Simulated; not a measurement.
Planning a run of the program on MoSeS (2H monolayer (Janus)). The input:

```yaml
crystal:
  lattice:
    - [3.2515925541, 0.0, 0.0]
    - [-1.625796277, 2.8159617546, 0.0]
    - [0.0, 0.0, 29.7]
  atoms:
    - { symbol: Mo, position: [0.3333333333, 0.6666666667, 0.5029576217] }
    - { symbol: S, position: [0.6666666667, 0.3333333333, 0.554386657] }
    - { symbol: Se, position: [0.6666666667, 0.3333333333, 0.445613343] }
  periodic: [true, true, false]
kpoints:
  mp_grid: { grid: [6, 6, 1] }
hamiltonian:
  xc: pbe
  pseudopotentials: { kind: paw, paw: { folder: soft_1 } }
scf:
  occupations: { method: fixed }
gw:
  n_empty_bands: 245
  ecut_chi: 54.0
  qp_bands: [v2, c2]
  qp_kpoints: band_edges
  screening: { model: contour_deformation }
```

```sh
dft run input.yaml --threads 4 --pin off --max-ram 17510MiB --backend cpu --events-out ev --progress --plain --runs-dir out
```

Q: How long will it take on 4 threads of Arm Neoverse V1, shared host, and how much memory?

It took 70 s; on shared hardware allow 35 s to 2.3 min. Peak host memory was 2.0 GiB. The sizes that set the cost: 5427 plane waves a state, 7 irreducible k points, 263 bands summed, 209 plane waves in the screening and 10 SCF cycles.

The screening grows as filled bands × empty bands × pairs of k points, times the square of the screening basis for the matrix.

[Paths, hosts, dates, memory and timing lines, banners, echoed tables and standing remarks are left out of the program output.]

[Logs are printed without paths, hosts, clocks, repeated set-up lines and the standing remarks that a program may print on its own settings, such as how far it seeks lower states.]

[Runs of the session that timed out or met a known fault of the program may be left out.]

[Cells called generated may have been cut or substituted from an entry of the Crystallography Open Database or the Materials Project.]

[Hosts, paths, dates, database ids (printed as entryN), source tags and the programs' standing remarks are cut or masked in the printed files.]
